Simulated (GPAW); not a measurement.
# pentane-1,5-diamine between two Au chains: converging a transmission

How do the numerical settings move the conductance of pentane-1,5-diamine between two Au chains?

Program: GPAW 26.7.0. Level of theory: GPAW LCAO, PAW setups; Landauer transmission from Green's functions with principal layers (ASE), zero bias. Results are calculated unless marked as measured.

### 1. Set-up

The cell holds 31 atoms: 10 Au, 2 N, 14 H and 5 C. Cell: a = 11.335 Å, b = 10.210 Å, c = 34.179 Å, α = 90.0°, β = 90.0°, γ = 90.0°. Regions: left lead, 5 atoms (5 Au); channel, 21 atoms (2 N, 14 H and 5 C); right lead, 5 atoms (5 Au). Vacuum lies along a and b. The structure is stacked along c, and the current runs across the ab planes.

### 2. The reference run

All settings start at ordinary values; they are then varied in turn, with meshes following the cell where its length changes.

Contents of run.py:

```python
import json
import numpy as np
from ase import Atoms
from ase.transport.calculators import TransportCalculator
from gpaw import GPAW, FermiDirac
from gpaw.lcao.tools import get_lcao_hamiltonian
from scipy.linalg import eigh

# The junction with lead layers at both ends, along the third cell vector
device = Atoms(
    ['Au', 'Au', 'Au', 'Au', 'Au', 'N', 'H', 'H', 'H', 'H', 'C', 'H', 'C', 'H', 'H', 'C', 'H', 'H', 'C', 'H', 'H', 'C', 'H', 'N', 'H', 'H', 'Au', 'Au', 'Au', 'Au', 'Au'],
    positions=[
        [5.66759, 5.10502, 1.30000],
        [5.66759, 5.10502, 3.90000],
        [5.66759, 5.10502, 6.50000],
        [5.66759, 5.10502, 9.10000],
        [5.66759, 5.10502, 11.70000],
        [5.33162, 4.76443, 13.65223],
        [4.97594, 3.80901, 13.65527],
        [4.52816, 5.36072, 13.84861],
        [7.18058, 4.27312, 14.49011],
        [6.68720, 5.95368, 14.70625],
        [6.32440, 4.92015, 14.70947],
        [5.36646, 3.53632, 16.06707],
        [5.73311, 4.57053, 16.07481],
        [4.87126, 5.21702, 16.28304],
        [7.63477, 4.08811, 16.98047],
        [6.77244, 4.73401, 17.18602],
        [7.13798, 5.76809, 17.19739],
        [5.81983, 3.34828, 18.54028],
        [6.18449, 4.38322, 18.55454],
        [5.31923, 5.02738, 18.75628],
        [8.08519, 3.90171, 19.47642],
        [7.22313, 4.55173, 19.66223],
        [7.58362, 5.58567, 19.68636],
        [6.63887, 4.22215, 20.95653],
        [6.33257, 3.25000, 20.95862],
        [7.35374, 4.29717, 21.67922],
        [5.66759, 5.10502, 22.47878],
        [5.66759, 5.10502, 25.07878],
        [5.66759, 5.10502, 27.67878],
        [5.66759, 5.10502, 30.27878],
        [5.66759, 5.10502, 32.87878]],
    cell=[[11.33519, 0.0, 0.0], [0.0, 10.21003, 0.0], [0.0, 0.0, 34.17878]],
    pbc=True)

# One principal layer of the lead: the first 3 atoms of the device
lead = Atoms(
    ['Au', 'Au', 'Au'],
    positions=[
        [5.66759, 5.10502, 1.30000],
        [5.66759, 5.10502, 3.90000],
        [5.66759, 5.10502, 6.50000]],
    cell=[[11.33519, 0.0, 0.0], [0.0, 10.21003, 0.0], [0.0, 0.0, 7.8]],
    pbc=True)

settings = dict(mode='lcao', basis='szp(dzp)', xc='PBE', h=0.18,
                occupations=FermiDirac(0.1), maxiter=250,
                mixer=dict(beta=0.1, nmaxold=8, weight=100.0),
                convergence=dict(density=0.0001))
energies = np.arange(-3, 3 + 1e-9, 0.075)
eta = 0.0001
n1, n2 = 1, 1
# k and -k transmit alike, so half of the mesh across the current serves
mesh = [(i, j) for i in range(n1) for j in range(n2) if (i, j) <= (-i % n1, -j % n2)]
weights = np.array([1 if (i, j) == (-i % n1, -j % n2) else 2 for i, j in mesh]) / (n1 * n2)

# [... helper functions left out ...]
fermi_lead = ground_state(lead, (1, 1, 15), 'lead.txt')
fermi_device = ground_state(device, (1, 1, 3), 'device.txt')
# [... loop over the mesh left out, but for ...]
        # Shift the lead onto the potential of the device's first layer
        shift = ((H[:, 0, 0] - H0[:, 0, 0]) / S0[0, 0]).real.mean()
# [...]
kT = 8.617333e-5 * 300
bias = [0.1, 0.2, 0.5, 1.0, 1.5, 2.0]
# [... integrals and printing left out ...]
```

The run is started by

```sh
> OMP_NUM_THREADS=1 OPENBLAS_NUM_THREADS=2 python run.py
```

The program printed:

```text
basis functions: device 209, principal layer 27
Fermi level: lead -4.8228 eV, device -3.5348 eV; lead shifted by -0.0384 eV
largest coupling past the next layer 2.47e-07 eV, largest misfit of the first layer 0.087 eV
  E-E_F (eV)   T (one spin)  [channel counts left out]
    -3.000    2.1705e-03
    -2.925    8.6514e-04
    -2.850    1.6485e-03
    -2.775    1.2738e-02
    -2.700    1.4904e-02
    -2.625    1.3210e-02
    -2.550    1.0098e-02
    -2.475    6.7682e-03
    -2.400    8.7634e-04
    -2.325    3.4346e-03
    -2.250    3.6061e-03
    -2.175    3.9754e-03
    -2.100    4.2842e-03
    -2.025    1.8461e-03
    -1.950    3.8449e-04
    -1.875    3.0319e-04
[...]
2.475    1.0056e-03
     2.550    1.1078e-03
     2.625    1.2273e-03
     2.700    1.3677e-03
     2.775    1.5336e-03
     2.850    1.7308e-03
     2.925    1.9668e-03
     3.000    2.2513e-03
conductance at 300 K: 0.00053657 G0 a cell; thermopower 9.088 uV/K
current from the zero-bias T(E) at 0.1 V: 0.0041626 uA
current from the zero-bias T(E) at 0.2 V: 0.0083152 uA
current from the zero-bias T(E) at 0.5 V: 0.019869 uA
current from the zero-bias T(E) at 1.0 V: 0.03681 uA
current from the zero-bias T(E) at 1.5 V: 0.052795 uA
current from the zero-bias T(E) at 2.0 V: 0.069427 uA
```

The job ended after 71 s (2 threads of Arm Neoverse V2, shared host; peak memory 1.9 GiB).

This step gave:

* conductance: 5.37e-4 G₀
* largest coupling past the next principal layer: 2.47e-7 eV
* largest misfit of the first principal layer: 0.08697 eV
* shift that aligns the lead: -0.03841 eV
* basis functions of the junction: 209
* basis functions of a principal layer: 27
* transmission at the Fermi level (one spin): 5.30e-4

One spin. Table of transmission, zone mean by energy, zero at the Fermi level:

energy (eV), transmission, zone mean and a bar:
```
    -3.00     0.0022 ####
    -2.85     0.0016 ###
    -2.70     0.0149 ##############################
    -2.55     0.0101 ####################
    -2.33     0.0034 ######
    -2.17     0.0040 ########
    -2.10     0.0043 ########
    -2.02     0.0018 ###
    -1.88     0.0003 
    -1.73     0.0004 
    -1.57     0.0004 
    -1.35     0.0005 
    -1.20     0.0004 
    -1.05     0.0004 
    -0.90     0.0005 
    -0.75     0.0006 #
    -0.60     0.0004 
    -0.38     0.0005 
    -0.23     0.0005 
    -0.07     0.0006 #
     0.00     0.0005 
     0.07     0.0005 
     0.23     0.0004 
     0.38     0.0004 
     0.60     0.0004 
     0.75     0.0004 
     0.90     0.0004 
     1.05     0.0004 
     1.20     0.0004 
     1.35     0.0004 
     1.57     0.0005 
     1.73     0.0005 
     1.88     0.0006 #
     2.02     0.0006 #
     2.17     0.0007 #
     2.33     0.0008 #
     2.55     0.0011 ##
     2.70     0.0014 ##
     2.85     0.0017 ###
     3.00     0.0023 ####
```

Not self-consistent under bias; the bias window is split evenly. The current through one cell, from the zero-bias transmission by bias:

```tsv
bias (V)	current through one cell, from the zero-bias transmission (nA)
0.100	4.16
0.200	8.32
0.500	19.9
1.000	36.8
1.500	52.8
2.000	69.4
```

Couplings past the next layer reach 2.5e-7 eV, small enough to drop; the matrix elements of the cell's first layer differ from the bulk lead's by up to 0.087 eV. That layer keeps its own values in the calculation, and only beyond it is the lead taken as perfect. The Fermi levels of lead and junction count from different zeros of potential, one for each periodic cell; with both set to zero, the small remaining shift is what aligns them. Without spin-orbit coupling, which is large for these atoms, channel counts and T are those of the scalar-relativistic bands. By hand: G = 5.37e-4 × 77.48 μS = 0.0416 μS, a resistance of 24053 kΩ; at 0.1 V a linear junction would pass 0.00416 μA, and the integral over the bias window gives 0.00416 μA.

### 3. Broadening: eta = 1e-06

The broadening keeps the Green's functions finite; too large a value absorbs electrons where channels are open and leaks them where none are.

run.py, as its differences from that of step 2:

```diff
@@ -61,3 +61,3 @@
 energies = np.arange(-3, 3 + 1e-9, 0.075)
-eta = 0.0001
+eta = 1e-06
 n1, n2 = 1, 1
```

The program printed:

```text
basis functions: device 209, principal layer 27
Fermi level: lead -4.8228 eV, device -3.5348 eV; lead shifted by -0.0384 eV
largest coupling past the next layer 2.47e-07 eV, largest misfit of the first layer 0.087 eV
  E-E_F (eV)   T (one spin)  [channel counts left out]
    -3.000    2.1823e-03
    -2.925    8.6822e-04
    -2.850    1.6572e-03
    -2.775    1.2795e-02
    -2.700    1.4950e-02
    -2.625    1.3265e-02
    -2.550    1.0122e-02
    -2.475    6.7894e-03
    -2.400    8.7883e-04
    -2.325    3.4412e-03
    -2.250    3.6117e-03
    -2.175    3.9868e-03
    -2.100    4.2965e-03
    -2.025    1.8515e-03
    -1.950    3.8504e-04
    -1.875    2.9951e-04
[...]
2.475    1.0061e-03
     2.550    1.1083e-03
     2.625    1.2278e-03
     2.700    1.3682e-03
     2.775    1.5342e-03
     2.850    1.7315e-03
     2.925    1.9677e-03
     3.000    2.2523e-03
conductance at 300 K: 0.00053715 G0 a cell; thermopower 9.108 uV/K
current from the zero-bias T(E) at 0.1 V: 0.0041671 uA
current from the zero-bias T(E) at 0.2 V: 0.0083244 uA
current from the zero-bias T(E) at 0.5 V: 0.019893 uA
current from the zero-bias T(E) at 1.0 V: 0.03686 uA
current from the zero-bias T(E) at 1.5 V: 0.052917 uA
current from the zero-bias T(E) at 2.0 V: 0.069621 uA
```

Run time: 70 s. Hardware: 2 threads; peak memory 1.9 GiB.

One spin. Table of transmission, zone mean by energy, zero at the Fermi level:

```tsv
energy (eV)	transmission, zone mean
-3.00	0.00218
-2.85	0.00166
-2.70	0.0150
-2.55	0.0101
-2.33	0.00344
-2.17	0.00399
-2.10	0.00430
-2.02	0.00185
-1.88	3.0e-4
-1.73	3.9e-4
-1.57	4.3e-4
-1.35	4.7e-4
-1.20	4.1e-4
-1.05	4.4e-4
-0.90	4.5e-4
-0.75	6.3e-4
-0.60	4.0e-4
-0.38	4.8e-4
-0.23	4.9e-4
-0.07	6.1e-4
0.00	5.3e-4
0.07	4.9e-4
0.23	4.4e-4
0.38	4.1e-4
0.60	3.9e-4
0.75	3.8e-4
0.90	3.8e-4
1.05	3.9e-4
1.20	4.0e-4
1.35	4.2e-4
1.57	4.6e-4
1.73	5.0e-4
1.88	5.6e-4
2.02	6.3e-4
2.17	7.2e-4
2.33	8.4e-4
2.55	0.00111
2.70	0.00137
2.85	0.00173
3.00	0.00225
```

Not self-consistent under bias; the bias window is split evenly. The current through one cell, from the zero-bias transmission by bias:

```tsv
bias (V)	current through one cell, from the zero-bias transmission (nA)
0.100	4.17
0.200	8.32
0.500	19.9
1.000	36.9
1.500	52.9
2.000	69.6
```

The conductance equals that of the base run to 0.2 %.

### 4. Broadening: eta = 0.001

run.py, as its differences from that of step 3:

```diff
@@ -61,3 +61,3 @@
 energies = np.arange(-3, 3 + 1e-9, 0.075)
-eta = 1e-06
+eta = 0.001
 n1, n2 = 1, 1
```

The program printed:

```text
basis functions: device 209, principal layer 27
Fermi level: lead -4.8228 eV, device -3.5348 eV; lead shifted by -0.0384 eV
largest coupling past the next layer 2.47e-07 eV, largest misfit of the first layer 0.087 eV
  E-E_F (eV)   T (one spin)  [channel counts left out]
    -3.000    2.0651e-03
    -2.925    8.3798e-04
    -2.850    1.5723e-03
    -2.775    1.2236e-02
    -2.700    1.4493e-02
    -2.625    1.2736e-02
    -2.550    9.8877e-03
    -2.475    6.5793e-03
    -2.400    8.5707e-04
    -2.325    3.3760e-03
    -2.250    3.5549e-03
    -2.175    3.8729e-03
    -2.100    4.1744e-03
    -2.025    1.7980e-03
    -1.950    3.7962e-04
    -1.875    3.0236e-04
[...]
2.475    1.0017e-03
     2.550    1.1035e-03
     2.625    1.2225e-03
     2.700    1.3624e-03
     2.775    1.5276e-03
     2.850    1.7241e-03
     2.925    1.9592e-03
     3.000    2.2425e-03
conductance at 300 K: 0.00053135 G0 a cell; thermopower 8.909 uV/K
current from the zero-bias T(E) at 0.1 V: 0.0041217 uA
current from the zero-bias T(E) at 0.2 V: 0.008232 uA
current from the zero-bias T(E) at 0.5 V: 0.019653 uA
current from the zero-bias T(E) at 1.0 V: 0.036353 uA
current from the zero-bias T(E) at 1.5 V: 0.051878 uA
current from the zero-bias T(E) at 2.0 V: 0.068029 uA
```

Run time: 69 s. Hardware: 2 threads; peak memory 1.9 GiB.

Numbers from this step:

```
conductance                                : 5.31e-4 G₀
transmission at the Fermi level (one spin) : 5.25e-4
```

One spin. The transmission, zone mean by energy, zero at the Fermi level:

energy (eV), transmission, zone mean and a bar:
```
    -3.00     0.0021 ####
    -2.77     0.0122 #########################
    -2.70     0.0145 ##############################
    -2.55     0.0099 ####################
    -2.40     0.0009 #
    -2.17     0.0039 #######
    -2.10     0.0042 ########
    -1.95     0.0004 
    -1.73     0.0004 
    -1.57     0.0004 
    -1.35     0.0005 
    -1.12     0.0004 
    -0.90     0.0004 
    -0.75     0.0005 
    -0.53     0.0004 
    -0.30     0.0005 
    -0.07     0.0006 
     0.00     0.0005 
     0.07     0.0005 
     0.30     0.0004 
     0.53     0.0004 
     0.75     0.0004 
     0.90     0.0004 
     1.12     0.0004 
     1.35     0.0004 
     1.57     0.0005 
     1.73     0.0005 
     1.95     0.0006 
     2.17     0.0007 #
     2.40     0.0009 #
     2.55     0.0011 ##
     2.77     0.0015 ##
     3.00     0.0022 ####
```

Not self-consistent under bias; the bias window is split evenly. Table of current through one cell, from the zero-bias transmission by bias:

```tsv
bias (V)	current through one cell, from the zero-bias transmission (nA)
0.100	4.12
0.200	8.23
0.500	19.7
1.000	36.4
1.500	51.9
2.000	68.0
```

The conductance, 5.3e-4 G₀, lies 1.0 % below that of the base run.

### 5. Varying the broadening: eta = 0.01

run.py, as its differences from that of step 4:

```diff
@@ -61,3 +61,3 @@
 energies = np.arange(-3, 3 + 1e-9, 0.075)
-eta = 0.001
+eta = 0.01
 n1, n2 = 1, 1
```

The program printed:

```text
basis functions: device 209, principal layer 27
Fermi level: lead -4.8228 eV, device -3.5348 eV; lead shifted by -0.0384 eV
largest coupling past the next layer 2.47e-07 eV, largest misfit of the first layer 0.087 eV
  E-E_F (eV)   T (one spin)  [channel counts left out]
    -3.000    1.2426e-03
    -2.925    6.3600e-04
    -2.850    1.0563e-03
[...]
2.925    1.8841e-03
     3.000    2.1561e-03
conductance at 300 K: 0.00048159 G0 a cell; thermopower 7.057 uV/K
current from the zero-bias T(E) at 0.1 V: 0.0037324 uA
current from the zero-bias T(E) at 0.2 V: 0.0074402 uA
current from the zero-bias T(E) at 0.5 V: 0.017643 uA
current from the zero-bias T(E) at 1.0 V: 0.032257 uA
current from the zero-bias T(E) at 1.5 V: 0.046029 uA
current from the zero-bias T(E) at 2.0 V: 0.060371 uA
```

Run time: 69 s. Hardware: 2 threads; peak memory 1.9 GiB.

One spin. The transmission, zone mean by energy, zero at the Fermi level:

energy (eV), transmission, zone mean and a bar:
```
    -3.00     0.0012 ###
    -2.85     0.0011 ##
    -2.70     0.0110 ##############################
    -2.55     0.0080 ######################
    -2.33     0.0029 #######
    -2.17     0.0031 ########
    -2.10     0.0032 ########
    -2.02     0.0014 ###
    -1.88     0.0003 
    -1.73     0.0004 
    -1.57     0.0004 
    -1.35     0.0004 
    -1.20     0.0003 
    -1.05     0.0004 
    -0.90     0.0004 
    -0.75     0.0004 
    -0.60     0.0003 
    -0.38     0.0004 
    -0.23     0.0004 
    -0.07     0.0005 #
     0.00     0.0005 #
     0.07     0.0004 
     0.23     0.0004 
     0.38     0.0004 
     0.60     0.0004 
     0.75     0.0004 
     0.90     0.0004 
     1.05     0.0004 
     1.20     0.0004 
     1.35     0.0004 
     1.57     0.0004 
     1.73     0.0005 #
     1.88     0.0005 #
     2.02     0.0006 #
     2.17     0.0007 #
     2.33     0.0008 ##
     2.55     0.0011 ##
     2.70     0.0013 ###
     2.85     0.0017 ####
     3.00     0.0022 #####
```

The conductance, 4.8e-4 G₀, lies 10 % below that of the base run.

### 6. Varying the broadening: eta = 0.05

run.py, as its differences from that of step 5:

```diff
@@ -61,3 +61,3 @@
 energies = np.arange(-3, 3 + 1e-9, 0.075)
-eta = 0.01
+eta = 0.05
 n1, n2 = 1, 1
```

The program printed:

```text
basis functions: device 209, principal layer 27
Fermi level: lead -4.8228 eV, device -3.5348 eV; lead shifted by -0.0384 eV
largest coupling past the next layer 2.47e-07 eV, largest misfit of the first layer 0.087 eV
  E-E_F (eV)   T (one spin)  [channel counts left out]
    -3.000    3.0384e-04
    -2.925    3.4832e-04
    -2.850    5.5339e-04
[...]
2.925    1.5815e-03
     3.000    1.8081e-03
conductance at 300 K: 0.00031161 G0 a cell; thermopower -0.5877 uV/K
current from the zero-bias T(E) at 0.1 V: 0.0024081 uA
current from the zero-bias T(E) at 0.2 V: 0.0047747 uA
current from the zero-bias T(E) at 0.5 V: 0.011225 uA
current from the zero-bias T(E) at 1.0 V: 0.020259 uA
current from the zero-bias T(E) at 1.5 V: 0.029216 uA
current from the zero-bias T(E) at 2.0 V: 0.038844 uA
```

Run time: 71 s. Hardware: 2 threads; peak memory 1.9 GiB.

One spin. Table of transmission, zone mean by energy, zero at the Fermi level:

```tsv
energy (eV)	transmission, zone mean
-3.0000	3.0e-4
-2.7750	0.00223
-2.6250	0.00384
-2.4750	0.00216
-2.2500	0.00167
-2.0250	6.1e-4
-1.7250	2.4e-4
-1.5000	2.7e-4
-1.2750	2.5e-4
-0.9750	2.2e-4
-0.7500	1.9e-4
-0.5250	1.7e-4
-0.2250	2.2e-4
0.0000	3.1e-4
0.2250	3.0e-4
0.5250	2.9e-4
0.7500	2.9e-4
0.9750	3.0e-4
1.2750	3.2e-4
1.5000	3.5e-4
1.7250	4.0e-4
2.0250	5.0e-4
2.2500	6.2e-4
2.4750	8.1e-4
2.7750	0.00123
3.0000	0.00181
```

The conductance, 3.1e-4 G₀, lies 42 % below that of the base run.

### 7. Convergence in the broadening

The runs and the base run on one axis.

This step: convergence of the conductance (GPAW 26.7.0).

Conductance against log10 of the broadening in eV:

```tsv
log10 of the broadening in eV	conductance (G₀)
-6.00	5.4e-4
-4.00	5.4e-4
-3.00	5.3e-4
-2.00	4.8e-4
-1.30	3.1e-4
```

(Continued in part 2 of 4.)

[Logs are printed without paths, hosts, clocks, repeated set-up lines and the standing remarks that a program may print on its own settings, such as how far it seeks lower states.]

[Hosts, paths, dates, database ids (printed as entryN), source tags and the programs' standing remarks are cut or masked in the printed files.]
